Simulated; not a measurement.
# Ag chain started as a zigzag: one chain at several levels of theory, part 2 of 4

How many channels does the Ag chain started as a zigzag carry, and how sure is the answer?

DFT PBE, plane waves, PAW; relaxation of a chain's period (the session's first sound run).

So far. Step 2 (The relaxed wire, level PBE, cutoff 420 eV): The cell's length comes to 2.735 Å with no moment. That is -44 % against the start, more than a small adjustment.

**3. The perfect wire, level PBE, cutoff 420 eV**

This step: DFT PBE, plane waves, PAW; channels and complex bands of a perfect chain.

At the relaxed period the Bloch states of the perfect chain are found at each energy: those that move forward count the open channels, and those that decay describe how a disturbance dies away inside the wire itself. An energy step of 0.035 eV is under the 0.039 eV that the program asks for its thermal average at 300 K.

The input, input.yaml:

```yaml
crystal:
  lattice:
    - [9.0, 0.0, 0.0]
    - [0.0, 7.5, 0.0]
    - [0.0, 0.0, 2.7351007196]
  atoms:
    - { symbol: Ag, position: [0.366665248, 0.5, 0.0] }
    - { symbol: Ag, position: [0.633334752, 0.5, 0.5] }
kpoints:
  mp_grid: { grid: [1, 1, 30] }
  band_path: { path: ["Γ", Z], npoints: 60 }
scf:
  occupations: { method: fermi_dirac, width: 0.05 }
hamiltonian:
  xc: pbe
output:
  transmission:
    e_range: [-2, 2]
    de: 0.035
    kmesh: [1, 1]
    reduced_basis: true
    leads: [[0, 0]]
  dos: { projected: true, e_range: [-6, 4] }
  write_potential: true
  write_density: true
  volumetric_format: npy
  elf: true
```

On the command line:

```
dft run input.yaml --threads 4 --pin off --max-ram 8192MiB --backend cpu --events-out ev --progress --plain --runs-dir out
```

Numbers of over 12 decimals in the logs are rounded to 6 here.

What it wrote:

```text
[...]
Crystal: 2 atoms, lattice volume = 184.619 Å³
Basis set: ecut = 420 eV, 3663 PW (Γ)
Bands: 23, of which v1, the nominal top of the filled ones, is band 19 counted from 1 (18 counted from 0)
Symmetry: 8 space group operations
[...]
k-points: 16 of 30
[...]
SCF iter   1: F=—  HF=-15179.142865 eV  |F-HF|=—  |Δ(HF+E_count)|=         —  Δρ=1.19e-3  dr2=5.86e-3  ethr=1.77e-3  ⟨swp⟩=6.0  Hψ=1576  notcnv=0
[...]
SCF iter   7: F=-15179.143517 eV  HF=-15179.143517 eV  |F-HF|=9.70e-9  |Δ(HF+E_count)|=   3.14e-7  Δρ=2.21e-6  dr2=1.23e-8  ethr=2.63e-10  ⟨swp⟩=4.4  Hψ=1026  notcnv=0
SCF 1 converged in 7 iterations: F = -15179.143517 eV  dr2 = 1.23e-8
[...]
NSCF: frozen V_eff on 61 k-points
transmission: 4 of 24 steps passed
transmission: 8 of 24 steps passed
[...]
transmission: 24 of 24 steps passed
WARN: The output density's exchange-correlation potential varies sharply where the density is thin. Do not read a vacuum level from v_tot or v_xc, or from such a field of the output density. On a cell that repeats whose density bears no net charge and no dipole along the vacuum's axis use v_es (v_loc + v_h of the components); under efield.dipole_correction with no amplitude use v_es + v_field, which holds any externa [...]
SCF converged after 7 iterations
Free energy (F): -15179.143517 eV
[...]
Internal energy: -15179.136400 eV  (E = F + TS)
E sigma→0 (E₀):  -15179.139959 eV
Entropy (-TS):   -0.007117 eV (-3.559 meV/atom)
Fermi energy:    -0.371157 eV
[...]
--- Band table (eV; the first three rows and the last of 16) ---
  k-point 0: bands = [... 15 lower, -3.2524, -3.2261, -3.0813, -2.7730, -0.6743, 1.5356, 1.5777, 3.9368]
  k-point 1: bands = [... 15 lower, -3.2626, -3.2240, -3.1024, -2.7836, -0.6495, 1.5717, 1.6163, 3.9656]
  k-point 2: bands = [... 15 lower, -3.2894, -3.2228, -3.1631, -2.8060, -0.5759, 1.6782, 1.7296, 4.0427]
  k-point 15: bands = [... 15 lower, -3.4820, -2.9030, -2.9030, 2.1308, 2.1308, 4.9357, 4.9357, 6.9845]
--- Transmission ---
  basis      : 595 plane waves across, 4 finite elements along
  points     : 1, standing for a mesh of 1 x 1
  filling    : by the input's occupations and mesh, since the crystals that have channels conduct as metals do. If one of these is a semiconductor, that mesh has misplaced its level
  energies   : 115 from -2.000000 to 1.990000 eV about the Fermi level, 0.035000 eV apart; the leads are filled to 0.000000 eV, and channels, transmission and decay are at -0.005000 eV
  crystal 0  : Ag2, at the sites [0, 0], period 2.7351 Å: whole cells are its period
    offset         : up to 0.0000 Å between an atom of the period and one for which it stands
    filled         : 1.3 meV under the level at which it is neutral
    channels       : 2.000000e0 a spin
    conductance    : 2.2957e14 S/m² at 300 K; may be off by some 0.0 % by where its bands' edges are placed, 0.0 % from the distance to neutral
```

Run time: 27 s. Hardware: 4 threads of Arm Neoverse V1, shared host; peak memory 0.73 GiB; 95 s of CPU time.

Reading the cycles: dr2 is the Hartree energy of the density residual (eV), the measure of convergence; HF is the Harris–Foulkes estimate of the energy, which meets the free energy F at convergence.

This step gave:

```yaml
energy_at_zero_smearing: -15179.1400 eV
channels_at_the_energy_nearest_the_fermi_level_one_spin: 2
conductance_of_the_lead_as_this_run_defines_it: 2.000 G₀
band_gap: 0 eV
```

Table of open channels of the lead, one spin by energy, zero at the Fermi level:

energy (eV), open channels of the lead, one spin and a bar from the least value:
```
   -2.000       1.00 
   -1.895       1.00 
   -1.790       1.00 
   -1.685       1.00 
   -1.615       1.00 
   -1.510       1.00 
   -1.405       1.00 
   -1.300       1.00 
   -1.195       1.00 
   -1.090       1.00 
   -0.985       1.00 
   -0.915       1.00 
   -0.810       1.00 
   -0.705       1.00 
   -0.600       1.00 
   -0.495       1.00 
   -0.390       1.00 
   -0.285       2.00 ##############################
   -0.215       2.00 ##############################
   -0.110       2.00 ##############################
   -0.005       2.00 ##############################
    0.100       2.00 ##############################
    0.205       2.00 ##############################
    0.310       2.00 ##############################
    0.415       2.00 ##############################
    0.485       2.00 ##############################
    0.590       2.00 ##############################
    0.695       2.00 ##############################
    0.800       2.00 ##############################
    0.905       2.00 ##############################
    1.010       2.00 ##############################
    1.115       2.00 ##############################
    1.185       2.00 ##############################
    1.290       2.00 ##############################
    1.395       2.00 ##############################
    1.500       2.00 ##############################
    1.605       2.00 ##############################
    1.710       2.00 ##############################
    1.815       2.00 ##############################
    1.885       2.00 ##############################
```

The slowest values at each energy, most degenerate partners merged, listed up to 1.5 1/Å. Im kz of the slowest decaying states against energy, zero at the Fermi level:

```tsv
energy (eV)	decay 1 (Å⁻¹)	decay 2 (Å⁻¹)	decay 3 (Å⁻¹)	decay 4 (Å⁻¹)
-2.000	0.316	0.368	0.377	0.485
-1.790	0.359	0.410	0.433	0.478
-1.615	0.385	0.431	0.466	0.479
-1.405	0.408	0.445	0.450	0.526
-1.195	0.414	0.424	0.464	0.567
-0.985	0.373	0.435	0.472	0.603
-0.810	0.329	0.441	0.476	0.623
-0.600	0.257	0.444	0.477	0.634
-0.390	0.142	0.443	0.474	0.643
-0.215	0.440	0.469	0.649	0.710
-0.005	0.433	0.459	0.653	0.735
0.205	0.423	0.446	0.656	0.757
0.415	0.408	0.429	0.656	0.778
0.590	0.393	0.411	0.655	0.795
0.800	0.371	0.385	0.652	0.813
1.010	0.344	0.354	0.647	0.831
1.185	0.316	0.323	0.641	0.845
1.395	0.275	0.277	0.632	0.860
1.605	0.216	0.221	0.621	0.837
1.815	0.121	0.140	0.607	0.806
```

Electronic bands along the path, in eV, zero at the Fermi level:

```tsv
point	band 16	band 17	band 18	band 19	band 20	band 21	band 22	band 23
Γ	-2.88	-2.85	-2.71	-2.40	-0.30	1.91	1.95	4.31
halfway	-3.06	-3.03	-3.03	-1.83	0.96	3.62	3.70	5.55
Z	-3.11	-2.53	-2.53	2.50	2.50	5.31	5.31	7.36
```

ELF in the ca plane at fractional y = 0.500, with atoms of Ag within 0.2 Å of it. It is the smooth field of the valence electrons, not physical close to the nuclei.

Ten even steps from '0' (0.00) to '9' (0.86), each cell a mean:
```
00000000000000
00000000000000
11111000001111
11111111111111
22111111111112
22222222222222
22223455543222
22245677765422
22346799976432
22245678765422
22223455543222
22222222222222
33322222222233
66543222223456
98764222224678
98764222224678
66543222223456
33322222222233
11111122211111
11111111111111
11111111111111
00000000000000
00000000000000
00000000000000
```
Columns run along c (2.7 Å), rows up along a (9.0 Å). Atoms in or near the plane, at fractional coordinates: Ag at (0.00, 0.37), Ag at (0.50, 0.63).

Valence density in the ca plane at fractional y = 0.500, with atoms of Ag within 0.2 Å of it. It is the smooth field of the valence electrons, not physical close to the nuclei.

Ten steps, logarithmic in the rise over the least value, from '0' (0 e/Å³) to '9' (20 e/Å³), each cell a mean:
```
00000000000000
00000000000000
00000000000000
00000000000000
00000000000000
00011122211100
11123455543211
11246788876421
12357899987532
11246789876421
11123556553211
11112222222111
44322111112234
77653211123567
99875321235789
99874321234789
77643211123467
33221100011223
11000000000001
00000000000000
00000000000000
00000000000000
00000000000000
00000000000000
```
Columns run along c (2.7 Å), rows up along a (9.0 Å). Atoms in or near the plane, at fractional coordinates: Ag at (0.00, 0.37), Ag at (0.50, 0.63).

Electrostatic potential energy in the ca plane at fractional y = 0.500, with atoms of Ag within 0.2 Å of it. With pseudopotentials it is smooth inside the atoms' cores, unlike the true potential.

Values in eV, 24 rows by 14 columns, each cell a mean:
```
  4   4   4   4   4   4   4   4   4   4   4   4   4   4
  4   4   4   4   4   4   4   4   4   4   4   4   4   4
  4   4   4   4   4   4   4   4   4   4   4   4   4   4
  4   4   4   3   3   3   3   3   3   3   3   3   4   4
  3   3   3   3   2   2   2   2   2   2   2   3   3   3
  3   2   2   1  -1  -3  -4  -5  -4  -3  -1   1   2   2
  1   1  -1  -5 -12 -18 -22 -23 -22 -18 -12  -5  -1   1
  0  -1  -7 -17 -27 -34 -38 -39 -38 -34 -27 -17  -7  -1
 -1  -3 -11 -23 -32 -39 -41 -41 -41 -39 -32 -23 -11  -3
  0  -1  -7 -18 -27 -34 -38 -39 -38 -34 -27 -18  -7  -1
  1   0  -2  -6 -13 -19 -23 -24 -23 -19 -13  -6  -2   0
 -1  -1  -1  -1  -2  -3  -5  -5  -5  -3  -2  -1  -1  -1
-15 -14 -10  -6  -3  -1   0   1   0  -1  -3  -6 -10 -14
-34 -32 -28 -21 -12  -4  -1   0  -1  -4 -12 -21 -28 -32
-41 -41 -38 -31 -22 -10  -2  -1  -2 -10 -22 -31 -38 -41
-41 -41 -38 -31 -21  -9  -2  -1  -2  -9 -21 -31 -38 -41
-32 -31 -27 -20 -11  -3   0   1   0  -3 -11 -20 -27 -31
-12 -11  -8  -4  -1   1   2   2   2   1  -1  -4  -8 -11
  0   0   1   1   2   3   3   3   3   3   2   1   1   0
  3   3   3   3   3   3   3   4   3   3   3   3   3   3
  3   3   4   4   4   4   4   4   4   4   4   4   4   3
  4   4   4   4   4   4   4   4   4   4   4   4   4   4
  4   4   4   4   4   4   4   4   4   4   4   4   4   4
  4   4   4   4   4   4   4   4   4   4   4   4   4   4
```
Columns run along c (2.7 Å; values clipped at the 3rd and 97th percentile), rows up along a (9.0 Å). Atoms in or near the plane, at fractional coordinates: Ag at (0.00, 0.37), Ag at (0.50, 0.63).

By hand: the program gives 2.2957 × 10^14 S/m² over the cell's cross-section of 67.50 Å² = 6.750 × 10^-19 m², so one cell conducts 1.550 × 10^-4 S. Divided by G0 = 2e²/h = 7.748 × 10^-5 S this is 2.00 G0, a resistance of 6.45 kΩ.

At the computed energy nearest the Fermi level there are 2 channels a spin, and the thermal average gives 2.00 G₀.

**4. Relaxing the period**

This step: DFT LDA, plane waves, PAW; relaxation of a chain's period.

The relaxation is repeated under another functional. LDA has no gradient terms and tends to overbind, so it marks the short end of the likely bond lengths.

The input, input.yaml:

```yaml
crystal:
  lattice:
    - [9.0, 0.0, 0.0]
    - [0.0, 7.5, 0.0]
    - [0.0, 0.0, 4.8650412367]
  atoms:
    - { symbol: Ag, position: [0.428144769, 0.5, 0.0], spin: 0.5 }
    - { symbol: Ag, position: [0.571855231, 0.5, 0.5], spin: 0.5 }
magnetization:
  spin_polarized: true
kpoints:
  mp_grid: { grid: [1, 1, 17] }
scf:
  occupations: { method: fermi_dirac, width: 0.05 }
hamiltonian:
  xc: lda
relax:
  cell: { fix: [a, b, alpha, beta, gamma] }
  max_steps: 60
```

What it wrote:

```text
[...]
Crystal: 2 atoms, lattice volume = 328.390 Å³
Basis set: ecut = 420 eV, 6395 PW (Γ)
Bands: 24, of which v1, the nominal top of the filled ones, is band 19 counted from 1 (18 counted from 0)
Symmetry: 8 space group operations
[...]
k-points: 9 of 17
[...]
Starting moments: Σ|m| = 1 μB on 2 of 2 sites
[...]
0.000000      -0.172071       0.000000
        0.000000       0.000000      -0.002265
  P = ⅓ Tr σ = -0.0016 GPa (-0.016 kbar)
--- Relaxed structure (14 steps of the walk, 14 accepted, 1 SCFs on fresh bases) ---
[...]
cell:  # Å, volume = 176.9926 Å³
    - [9.0, 0.0, 0.0]
    - [0.0, 7.5, 0.0]
    - [0.0, 0.0, 2.622113]
  atoms:
    - { symbol: Ag, position: [0.371517, 0.5, 0.0] }
    - { symbol: Ag, position: [0.628483, 0.5, 0.5] }
[key lines of the parts left out:]
SCF converged after 6 iterations
Magnetization: 0.0000 μB (19.0000 up, 19.0000 down)
Free energy (F): -14913.388978 eV
Fermi energy:    -0.624950 eV
```

The job ended after 29 s (4 threads; peak memory 0.57 GiB).

Step by step:

```tsv
step	energy less that of the first step (eV)	largest force component (eV/Å)	pressure (GPa)	volume (Å³)
1	0.0000	0.7705	-0.89	328.39
2	-0.2107	0.0630	-0.32	318.74
3	-0.2339	0.2132	-0.03	310.29
4	-0.2586	0.1763	-0.03	302.51
5	-0.2932	0.0663	-0.08	286.09
6	-0.3158	0.1071	-0.23	269.79
7	-0.3463	0.0389	-0.22	253.54
8	-0.3963	0.0644	-0.39	237.13
9	-0.5593	0.1129	-0.67	221.13
10	-0.7884	0.0877	-0.95	205.12
11	-1.0595	0.1226	-0.75	189.31
12	-1.1501	0.4100	-0.02	173.90
13	-1.1769	0.0758	0.15	176.34
14	-1.1778	0.0001	0.00	176.99
15*	-1.1764	0.0001	0.00	176.99
```

Relaxation steps marked * repeat the geometry before them on a plane-wave basis chosen anew for their cell, so energy and pressure can jump there.

Forces are held to the 8 operations that the run works with; a distortion that breaks them can't arise in this run.

```tsv
cell as run	before	after	change
c (Å)	4.865	2.622	-46.1 %
```

The atoms that moved most (Å, along periodic axes as changes of fractional coordinates times the final cell, across vacuum about the mean position):

```tsv
atom	dx	dy	dz	length
Ag1	-0.510	0.000	0.000	0.510
Ag2	0.510	0.000	0.000	0.510
```

The relaxed structure:

```xyz
2
Lattice="9.0000 0.0000 0.0000 0.0000 7.5000 0.0000 0.0000 0.0000 2.6221" Properties=species:S:1:pos:R:3
Ag    3.3437    3.7500    0.0000
Ag    5.6563    3.7500    1.3111
```

The cell's length comes to 2.622 Å, -4.1 % against the first run, with no moment. That is -46 % against the start, more than a small adjustment.

**5. Bands of the perfect wire, level LDA, cutoff 420 eV**

This step: DFT LDA, plane waves, PAW; channels and complex bands of a perfect chain.

The channels are counted again under LDA, at the period that it gave.

The input, input.yaml:

```yaml
crystal:
  lattice:
    - [9.0, 0.0, 0.0]
    - [0.0, 7.5, 0.0]
    - [0.0, 0.0, 2.62211272]
  atoms:
    - { symbol: Ag, position: [0.371517064, 0.5, 0.0] }
    - { symbol: Ag, position: [0.628482936, 0.5, 0.5] }
kpoints:
  mp_grid: { grid: [1, 1, 31] }
  band_path: { path: ["Γ", Z], npoints: 60 }
scf:
  occupations: { method: fermi_dirac, width: 0.05 }
hamiltonian:
  xc: lda
output:
  transmission:
    e_range: [-2, 2]
    de: 0.035
    kmesh: [1, 1]
    reduced_basis: true
    leads: [[0, 0]]
  dos: { projected: true, e_range: [-6, 4] }
```

What it wrote:

```text
[...]
Crystal: 2 atoms, lattice volume = 176.993 Å³
Basis set: ecut = 420 eV, 3483 PW (Γ)
Bands: 23, of which v1, the nominal top of the filled ones, is band 19 counted from 1 (18 counted from 0)
Symmetry: 8 space group operations
[...]
k-points: 16 of 31
[...]
k-point 15: bands = [... 15 lower, -3.6597, -3.0317, -2.9754, 1.7646, 2.4456, 5.0620, 5.5341, 6.8937]
--- Transmission ---
  basis      : 595 plane waves across, 4 finite elements along
  points     : 1, standing for a mesh of 1 x 1
[...]
crystal 0  : Ag2, at the sites [0, 0], period 2.6221 Å: whole cells are its period
[...]
filled         : 38.3 meV over the level at which it is neutral
    channels       : 2.000000e0 a spin
[...]
[key lines of the parts left out:]
SCF converged after 7 iterations
Free energy (F): -14913.378371 eV
Fermi energy:    -0.578772 eV
```

Wall time 25 s (4 threads); peak memory 0.7 GiB; 90 s of CPU time.

At the computed energy nearest the Fermi level there are 2 channels a spin, and the thermal average gives 2.00 G₀.

**6. Relaxing the period, cutoff 500 eV**

This step: DFT r2SCAN, plane waves, PAW; relaxation of a chain's period.

The relaxation is repeated under another functional. r2SCAN also reads the kinetic-energy density; it often gives larger moments and wider gaps than PBE, at a higher cost. Against the first PBE run of this kind, the cutoff is 500 eV against 420.

The input, input.yaml:

```yaml
crystal:
  lattice:
    - [9.0, 0.0, 0.0]
    - [0.0, 7.5, 0.0]
    - [0.0, 0.0, 4.8650412367]
  atoms:
    - { symbol: Ag, position: [0.428144769, 0.5, 0.0], spin: 0.5 }
    - { symbol: Ag, position: [0.571855231, 0.5, 0.5], spin: 0.5 }
magnetization:
  spin_polarized: true
kpoints:
  mp_grid: { grid: [1, 1, 17] }
scf:
  occupations: { method: fermi_dirac, width: 0.05 }
hamiltonian:
  xc: r2scan
relax:
  cell: { fix: [a, b, alpha, beta, gamma] }
  max_steps: 60
```

What it wrote:

```text
[...]
Crystal: 2 atoms, lattice volume = 328.390 Å³
Basis set: ecut = 500 eV, 8367 PW (Γ), exchange–correlation on 288×240×144 points (64 copies of the dense FFT grid, shifted against one another)
Bands: 24, of which v1, the nominal top of the filled ones, is band 19 counted from 1 (18 counted from 0)
Symmetry: 8 space group operations
[...]
0.000000      -0.194143       0.000000
        0.000000       0.000000      -0.013401
  P = ⅓ Tr σ = -0.0062 GPa (-0.062 kbar)
--- Relaxed structure (14 steps of the walk, 14 accepted, 1 SCFs on fresh bases) ---
[...]
cell:  # Å, volume = 181.8227 Å³
    - [9.0, 0.0, 0.0]
    - [0.0, 7.5, 0.0]
    - [0.0, 0.0, 2.693669]
  atoms:
    - { symbol: Ag, position: [0.368445, 0.5, 0.0] }
    - { symbol: Ag, position: [0.631555, 0.5, 0.5] }
[key lines of the parts left out:]
SCF converged after 8 iterations
Magnetization: -0.0000 μB (19.0000 up, 19.0000 down)
Free energy (F): -15205.488682 eV
Fermi energy:    -0.277614 eV
```

Elapsed: 2.8 min, on 4 threads; peak memory 1.3 GiB.

Step by step:

```tsv
step	energy less that of the first step (eV)	largest force component (eV/Å)	pressure (GPa)	volume (Å³)
1	0.0000	0.5030	-0.64	328.39
2	-0.0992	0.0592	-0.27	320.77
3	-0.1163	0.1544	-0.05	313.30
4	-0.1342	0.1578	-0.03	305.67
5	-0.1652	0.0797	-0.21	289.66
6	-0.1864	0.1183	-0.24	273.89
7	-0.2120	0.0183	-0.18	257.89
8	-0.2409	0.0872	-0.29	242.04
9	-0.3531	0.1227	-0.51	226.24
10	-0.5280	0.1163	-0.76	210.25
11	-0.7310	0.1383	-0.57	194.25
12	-0.8123	0.2120	0.15	178.23
13	-0.8286	0.0004	-0.02	182.07
14	-0.8286	0.0018	0.00	181.82
15*	-0.8266	0.0020	-0.01	181.82
```

Relaxation steps marked * repeat the geometry before them on a plane-wave basis chosen anew for their cell, so energy and pressure can jump there.

Forces are held to the 8 operations that the run works with; a distortion that breaks them can't arise in this run.

```tsv
cell as run	before	after	change
c (Å)	4.865	2.694	-44.6 %
```

The atoms that moved most (Å, along periodic axes as changes of fractional coordinates times the final cell, across vacuum about the mean position):

```tsv
atom	dx	dy	dz	length
Ag1	-0.537	0.000	0.000	0.537
Ag2	0.537	0.000	0.000	0.537
```

Final coordinates:

```cif
data_structure
_symmetry_space_group_name_H-M 'P 1'
_symmetry_Int_Tables_number 1
_cell_length_a 9.0000
_cell_length_b 7.5000
_cell_length_c 2.6937
_cell_angle_alpha 90.000
_cell_angle_beta 90.000
_cell_angle_gamma 90.000
_cell_volume 181.82
loop_
_atom_site_label
_atom_site_type_symbol
_atom_site_fract_x
_atom_site_fract_y
_atom_site_fract_z
_atom_site_occupancy
Ag1 Ag 0.36844 0.50000 0.00000 1
Ag2 Ag 0.63156 0.50000 0.50000 1
```

The cell's length comes to 2.694 Å, -1.5 % against the first run, with no moment. That is -45 % against the start, more than a small adjustment.

[end of part 2 of 4]

[Logs are printed without paths, hosts, clocks, repeated set-up lines and the standing remarks that a program may print on its own settings, such as how far it seeks lower states.]

[Hosts, paths, dates, database ids (printed as entryN), source tags and the programs' standing remarks are cut or masked in the printed files.]
